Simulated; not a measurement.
# Calculated records

## Electron–phonon scattering in LaGaB in the AlB2 type

Symmetry: P-6m2, No. 187, hexagonal system. Conventional cell: a = 3.844 Å, b = 3.844 Å, c = 4.438 Å, α = 90.00°, β = 90.00°, γ = 120.00°. Nearest to La lie 6 B at 3.14 Å and 6 Ga at 3.14 Å. Nearest to B lie 3 Ga at 2.22 Å and 6 La at 3.14 Å. Ga has 3 B at 2.22 Å and 6 La at 3.14 Å nearest. Farther neighbours are not listed.

```yaml
method: DFT PBE, scalar-relativistic, plane waves, PAW; PAW set soft_1
program: unnamed code
settings_of_one_run: cutoff 420 eV, 9×9×6 k-mesh, Methfessel-Paxton occupations, smearing width 0.2 eV, 12×12×12 scattering mesh, 3×3×2 q-mesh, PAW set soft 1
cost: 9 runs, 17 min in all on 4 threads of Arm Neoverse V2, shared host (the runs of this entry)
notes: The structure was built from a prototype and need not be the compound’s stable phase. The program’s warnings: eigensolver not converged. The resistivity is not converged: the component that moves most changes by 38 % between the two finest meshes at 300 K. The structure is a hand-built model. At 800 K the mean free path from ρℓ/ρ falls to about 0.66 nm in the direction where it is shortest, a few atomic spacings, where real metals begin to saturate below the Boltzmann values. In the run quoted no mode is imaginary at the wavevectors of the 3×3×2 mesh; wavevectors off that mesh are interpolated. Only scattering by harmonic phonons counts; impurities, grain boundaries and thermal expansion are left out. The structure was built by hand as an ordered model, and its stability against other phases was not tested.
run: PBE, q 3×3×2, k 9×9×6, scattering 12×12×12
coupling_constant_lambda: 1.04
log_mean_phonon_energy_omega_log: 14.8 meV
states_at_the_fermi_level: 1.09 states/eV/spin/cell
resistivity_at_300_k: 60.0, 60.0, 76.1 μΩ cm (xx, yy, zz)
drude_plasma_energy: 4.49, 4.49, 4.07 eV (xx, yy, zz)
resistivity_times_mean_free_path: 11.3, 11.3, 13.7 × 10⁻¹⁶ Ω m² (xx, yy, zz)
hall_coefficient_at_300_k: 35, 35, 1.6 (field along x, y, z) × 10⁻¹¹ m³/C
change_between_its_two_finest_scattering_meshes: λ 1 %, resistivity at 300 K 38 %
time_of_that_run: 5.8 min
```

On the last rung that gave a resistivity at the base settings (q 3×3×2, k 9×9×6, scattering 12×12×12), LaGaB in the AlB2 type has λ = 1.0 and a phonon-limited resistivity of 65.3 μΩ cm at 300 K.

[Logs are printed without paths, hosts, clocks, repeated set-up lines and the standing remarks that a program may print on its own settings, such as how far it seeks lower states.]

[Hosts, paths, dates, database ids (printed as entryN), source tags and the programs' standing remarks are cut or masked in the printed files.]
